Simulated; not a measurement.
# Li2SbCN (built on the sites of a database entry of Li2CN2): the cell at rest

Aim: bring Li2SbCN (built on the sites of a database entry of Li2CN2) to small forces and stress, as phonons need.

Calculated with an electronic-structure code; DFT PBEsol, scalar-relativistic, plane waves, norm-conserving pseudopotentials.

Most raw output is cut from this account.

The structure was built from a prototype and need not be the compound's stable phase.

## 1. The structure

Symmetry: I4mm, No. 107, tetragonal system. The conventional cell has a = 4.060 Å, b = 4.060 Å, c = 9.545 Å, α = 90.00°, β = 90.00°, γ = 90.00°. Nearest to Li lie 2 N at 2.28 Å and 2 Sb at 2.28 Å. Nearest to C lie 1 N at 1.35 Å and 1 Sb at 1.35 Å. Nearest to Sb lie 1 C at 1.35 Å. Nearest to N lie 1 C at 1.35 Å and 4 Li at 2.28 Å. Farther neighbours and most contacts between anions are not listed.

## 2. Probe on a coarse mesh

First a cheap look: the gap decides the mesh and the occupations, the pressure tells how far the cell has to move.

input.yaml reads:

```yaml
crystal:
  lattice:
    - [-2.02994, 2.02994, 4.77231]
    - [2.02994, -2.02994, 4.77231]
    - [2.02994, 2.02994, -4.77231]
  atoms:
    - { symbol: Li, position: [0.75, 0.25, 0.5] }
    - { symbol: Li, position: [0.25, 0.75, 0.5] }
    - { symbol: C, position: [0.0, 0.0, 0.0] }
    - { symbol: Sb, position: [0.1419, 0.1419, 0.0] }
    - { symbol: "N", position: [0.8581, 0.8581, 0.0] }
kpoints:
  mp_grid: { grid: [6, 6, 6] }
hamiltonian:
  xc: pbesol
  pseudopotentials: { kind: nc }
scf:
  occupations: { method: gaussian, width: 0.1 }
output:
  forces: true
  stress: true
  eigenvalues: true
```

The run is started by

```bash
dft run input.yaml --threads 4 --pin off --max-ram 14336MiB --backend cpu --events-out ev --progress --plain --runs-dir out
```

Elapsed: 5.3 s, on 4 threads of Arm Neoverse V1, shared host; peak memory 0.59 GiB.

Numbers from this step:

| Property | Result |
| --- | --- |
| pressure | 64.39 GPa |
| gap on the k-mesh | 1.692 eV |
| volume per atom | 15.73 Å³ |
| direct gap on mesh | 1.692 eV |

The coarse mesh shows a gap of 1.69 eV and a pressure of 64.4 GPa.

## 3. Coarse relaxation

The start is far from rest, so a relaxation with loose tolerances brings it close first.

input.yaml, as its differences from that of step 2:

```diff
@@ -12,3 +12,3 @@
 kpoints:
-  mp_grid: { grid: [6, 6, 6] }
+  mp_grid: { grid: [8, 8, 8] }
 hamiltonian:
@@ -22 +22,6 @@
   eigenvalues: true
+relax:
+  adjacent_minimum: "off"
+  f_tol: 0.05
+  max_steps: 80
+  cell: { stress_tol: 0.5 }
```

It took 3.5 min on 4 threads; peak memory 1 GiB.

The steps of the relaxation:

| step | energy less that of the first step (eV) | largest force component (eV/Å) | pressure (GPa) | volume (Å³) |
| --- | --- | --- | --- | --- |
| 1 | 0.0000 | 69.1236 | 64.39 | 78.66 |
| 2 | -11.6502 | 15.7068 | 22.63 | 82.39 |
| 3 | -13.4674 | 5.1925 | 12.93 | 89.52 |
| 4 | -14.1556 | 2.1689 | 3.91 | 96.92 |
| 5 | -14.2726 | 1.0228 | 0.86 | 100.78 |
| 6 | -14.3032 | 0.5276 | 0.55 | 101.79 |
| 7 | -14.3151 | 0.0980 | 0.21 | 103.53 |
| 8 | -14.3176 | 0.1464 | -0.24 | 105.61 |
| 9 | -14.3180 | 0.1032 | 0.05 | 105.27 |
| 10 | -14.3181 | 0.0325 | -0.03 | 105.30 |
| 11* | -14.3846 | 0.0402 | 1.25 | 105.30 |
| 12 | -14.4215 | 0.0562 | 0.66 | 110.87 |
| 13 | -14.4516 | 0.1355 | 0.08 | 119.05 |
| 14 | -14.4533 | 0.1017 | -0.14 | 121.61 |
| 15 | -14.4543 | 0.0895 | -0.02 | 120.45 |
| 16 | -14.4545 | 0.0233 | -0.02 | 120.19 |
| 17* | -14.4681 | 0.0229 | 0.23 | 120.19 |

Relaxation steps marked * repeat the geometry before them on a plane-wave basis chosen anew for their cell, so energy and pressure can jump there.

The run keeps the 8 symmetry operations that it works with, so distortions that break them were not tested.

| cell as run | before | after | change |
| --- | --- | --- | --- |
| a (Å) | 5.569 | 6.137 | +10.2 % |
| b (Å) | 5.569 | 6.137 | +10.2 % |
| c (Å) | 5.569 | 6.137 | +10.2 % |
| α (°) | 137.25 | 133.32 | -2.9 % |
| β (°) | 137.25 | 133.32 | -2.9 % |
| γ (°) | 62.06 | 68.15 | +9.8 % |
| volume (Å³/atom) | 15.73 | 24.04 | +52.8 % |

The atoms that moved most (Å, as changes of fractional coordinates times the final cell):

| atom | dx | dy | dz | length |
| --- | --- | --- | --- | --- |
| C3 | 0.000 | 0.000 | -0.393 | 0.393 |
| Sb4 | 0.000 | 0.000 | 0.203 | 0.203 |
| Li2 | 0.000 | 0.000 | 0.167 | 0.167 |
| Li1 | 0.000 | 0.000 | 0.167 | 0.167 |
| N5 | 0.000 | 0.000 | -0.145 | 0.145 |

The relaxed structure:

```cif
data_structure
_symmetry_space_group_name_H-M 'P 1'
_symmetry_Int_Tables_number 1
_cell_length_a 6.1366
_cell_length_b 6.1366
_cell_length_c 6.1366
_cell_angle_alpha 133.318
_cell_angle_beta 133.318
_cell_angle_gamma 68.155
_cell_volume 120.19
loop_
_atom_site_label
_atom_site_type_symbol
_atom_site_fract_x
_atom_site_fract_y
_atom_site_fract_z
_atom_site_occupancy
Li1 Li 0.76645 0.26645 0.50000 1
Li2 Li 0.26645 0.76645 0.50000 1
C3 C 0.96138 0.96138 0.00000 1
Sb4 Sb 0.16185 0.16185 0.00000 1
N5 N 0.84387 0.84387 0.00000 1
```

This step gave:

| Property | Result |
| --- | --- |
| pressure | 0.2301 GPa |
| gap on the k-mesh | 1.700 eV |
| volume per atom | 24.04 Å³ |
| direct gap on mesh | 1.700 eV |

In this step the volume went from 15.73 to 24.04 Å³/atom.

## 4. Relaxation

The cell and atoms are relaxed, since residual forces and stress would shift the frequencies.

input.yaml reads:

```yaml
crystal:
  lattice:
    - [-2.4313228666, 2.4313228666, 5.0828465337]
    - [2.4313228666, -2.4313228666, 5.0828465337]
    - [2.4313228666, 2.4313228666, -5.0828465337]
  atoms:
    - { symbol: Li, position: [0.766451661, 0.266451661, 0.5] }
    - { symbol: Li, position: [0.266451661, 0.766451661, 0.5] }
    - { symbol: C, position: [-0.0386220171, -0.0386220171, 0.0] }
    - { symbol: Sb, position: [0.1618456598, 0.1618456598, 0.0] }
    - { symbol: "N", position: [0.8438730353, 0.8438730353, 0.0] }
kpoints:
  mp_grid: { grid: [8, 8, 8] }
hamiltonian:
  xc: pbesol
  pseudopotentials: { kind: nc }
scf:
  occupations: { method: gaussian, width: 0.02 }
output:
  forces: true
  stress: true
  eigenvalues: true
relax:
  adjacent_minimum: "off"
  f_tol: 0.005
  max_steps: 80
  cell: { stress_tol: 0.05 }
```

The job ended after 2.5 min (4 threads; peak memory 1.1 GiB; 9.9 min of CPU time).

Step by step:

| step | energy less that of the first step (eV) | largest force component (eV/Å) | pressure (GPa) | volume (Å³) |
| --- | --- | --- | --- | --- |
| 1 | 0.0000 | 0.0232 | 0.23 | 120.19 |
| 2 | -0.0027 | 0.0654 | 0.06 | 121.70 |
| 3 | -0.0066 | 0.2815 | -0.07 | 124.89 |
| 4 | -0.0033 | 0.9604 | 0.21 | 125.99 |
| 5 | -0.0080 | 0.0166 | -0.06 | 124.71 |
| 6 | -0.0084 | 0.1350 | 0.13 | 124.36 |
| 7 | -0.0088 | 0.0024 | -0.01 | 124.59 |
| 8 | -0.0088 | 0.0034 | 0.01 | 124.51 |
| 9* | -0.0098 | 0.0034 | 0.03 | 124.51 |

Relaxation steps marked * repeat the geometry before them on a plane-wave basis chosen anew for their cell, so energy and pressure can jump there. Relaxation step 4 was tried and not accepted.

The run keeps the 8 symmetry operations that it works with, so distortions that break them were not tested.

| conventional cell, symmetrised | before | after | change |
| --- | --- | --- | --- |
| a (Å) | 4.863 | 5.024 | +3.3 % |
| b (Å) | 4.863 | 5.024 | +3.3 % |
| c (Å) | 10.166 | 9.865 | -3.0 % |
| volume (Å³/atom) | 24.04 | 24.90 | +3.6 % |

The atoms that moved most (Å, as changes of fractional coordinates times the final cell):

| atom | dx | dy | dz | length |
| --- | --- | --- | --- | --- |
| Sb4 | 0.000 | 0.000 | 0.083 | 0.083 |
| Li1 | 0.000 | 0.000 | -0.034 | 0.034 |
| Li2 | 0.000 | 0.000 | -0.034 | 0.034 |
| N5 | 0.000 | 0.000 | -0.023 | 0.023 |
| C3 | 0.000 | 0.000 | 0.009 | 0.009 |

Final coordinates:

```cif
data_structure
_symmetry_space_group_name_H-M 'P 1'
_symmetry_Int_Tables_number 1
_cell_length_a 6.0786
_cell_length_b 6.0786
_cell_length_c 6.0786
_cell_angle_alpha 131.177
_cell_angle_beta 131.177
_cell_angle_gamma 71.532
_cell_volume 124.51
loop_
_atom_site_label
_atom_site_type_symbol
_atom_site_fract_x
_atom_site_fract_y
_atom_site_fract_z
_atom_site_occupancy
Li1 Li 0.76296 0.26296 0.50000 1
Li2 Li 0.26296 0.76296 0.50000 1
C3 C 0.96231 0.96231 0.00000 1
Sb4 Sb 0.17021 0.17021 0.00000 1
N5 N 0.84156 0.84156 0.00000 1
```

Numbers from this step:

```yaml
pressure: 0.03039 GPa
gap_on_the_k_mesh: 1.843 eV
volume_per_atom: 24.90 Å³
direct_gap_on_mesh: 1.843 eV
```

In this step the volume went from 24.04 to 24.90 Å³/atom.

## 5. Relaxing to small forces for the phonons

Phonons need a cell at rest on their own settings, so the relaxation is repeated with tight tolerances on forces and stress on the k mesh and occupations of the first response run.

input.yaml reads:

```yaml
crystal:
  lattice:
    - [-2.5122106839, 2.5122106839, 4.9322937609]
    - [2.5122106839, -2.5122106839, 4.9322937609]
    - [2.5122106839, 2.5122106839, -4.9322937609]
  atoms:
    - { symbol: Li, position: [0.7629589469, 0.2629589469, 0.5] }
    - { symbol: Li, position: [0.2629589469, 0.7629589469, 0.5] }
    - { symbol: C, position: [-0.0376928322, -0.0376928322, 0.0] }
    - { symbol: Sb, position: [0.1702131132, 0.1702131132, 0.0] }
    - { symbol: "N", position: [0.841561825, 0.841561825, 0.0] }
kpoints:
  mp_grid: { grid: [8, 8, 8] }
hamiltonian:
  xc: pbesol
  pseudopotentials: { kind: nc }
scf:
  occupations: { method: fixed }
output:
  forces: true
  stress: true
  eigenvalues: true
relax:
  adjacent_minimum: "off"
  f_tol: 0.001
  max_steps: 60
  cell: { stress_tol: 0.01 }
```

Wall time 2.6 min (4 threads); peak memory 1.1 GiB; 10 min of CPU time.

Relaxation path:

| step | energy less that of the first step (eV) | largest force component (eV/Å) | pressure (GPa) | volume (Å³) |
| --- | --- | --- | --- | --- |
| 1 | 0.0000 | 0.0033 | 0.03 | 124.51 |
| 2 | 0.0000 | 0.0079 | 0.00 | 124.72 |
| 3 | 0.0000 | 0.0130 | 0.00 | 124.82 |
| 4 | -0.0001 | 0.0085 | -0.01 | 124.95 |
| 5 | -0.0001 | 0.0010 | 0.00 | 124.96 |
| 6 | -0.0001 | 0.0031 | 0.00 | 124.92 |
| 7 | -0.0001 | 0.0011 | 0.00 | 124.89 |
| 8 | -0.0001 | 0.0000 | 0.00 | 124.89 |
| 9* | -0.0001 | 0.0000 | 0.00 | 124.89 |

Relaxation steps marked * repeat the geometry before them on a plane-wave basis chosen anew for their cell, so energy and pressure can jump there.

The run keeps the 8 symmetry operations that it works with, so distortions that break them were not tested.

| conventional cell, symmetrised | before | after | change |
| --- | --- | --- | --- |
| a (Å) | 5.024 | 5.041 | +0.3 % |
| b (Å) | 5.024 | 5.041 | +0.3 % |
| c (Å) | 9.865 | 9.828 | -0.4 % |
| volume (Å³/atom) | 24.90 | 24.98 | +0.3 % |

Final coordinates:

```cif
data_structure
_symmetry_space_group_name_H-M 'P 1'
_symmetry_Int_Tables_number 1
_cell_length_a 6.0709
_cell_length_b 6.0709
_cell_length_c 6.0709
_cell_angle_alpha 130.936
_cell_angle_beta 130.936
_cell_angle_gamma 71.915
_cell_volume 124.89
loop_
_atom_site_label
_atom_site_type_symbol
_atom_site_fract_x
_atom_site_fract_y
_atom_site_fract_z
_atom_site_occupancy
Li1 Li 0.76274 0.26274 0.50000 1
Li2 Li 0.26274 0.76274 0.50000 1
C3 C 0.96230 0.96230 0.00000 1
Sb4 Sb 0.17109 0.17109 0.00000 1
N5 N 0.84113 0.84113 0.00000 1
```

Numbers from this step:

| Item | Value |
| --- | --- |
| pressure | 7.61e-4 GPa |
| gap on the k-mesh | 1.853 eV |
| volume per atom | 24.98 Å³ |
| direct gap on mesh | 1.853 eV |

The largest force component left is 0.038 meV/Å and the pressure is 0.001 GPa, within the tolerances set. The cell now holds 24.98 Å³/atom.

## 6. Outcome

| Property | Result |
| --- | --- |
| space group after relaxation (within 0.01 Å) | I4mm |
| lattice constant a | 5.041 Å |
| lattice constant b | 5.041 Å |
| lattice constant c | 9.828 Å |
| volume per atom | 25.0 Å³ |
| gap on the k-mesh | 1.85 eV |

The largest force component left is 0.038 meV/Å and the pressure is 0.001 GPa, within the tolerances set. The cell now holds 24.98 Å³/atom. The relaxation keeps the symmetry of its start, so it says nothing on stability against lower symmetry. Spin-orbit coupling is left out, which can matter for the heavy elements here. The starting cell was built on a prototype and not taken from a measurement, so the phase need not exist.

[Logs are printed without paths, hosts, clocks, repeated set-up lines and the standing remarks that a program may print on its own settings, such as how far it seeks lower states.]

[Hosts, paths, dates, database ids (printed as entryN), source tags and the programs' standing remarks are cut or masked in the printed files.]
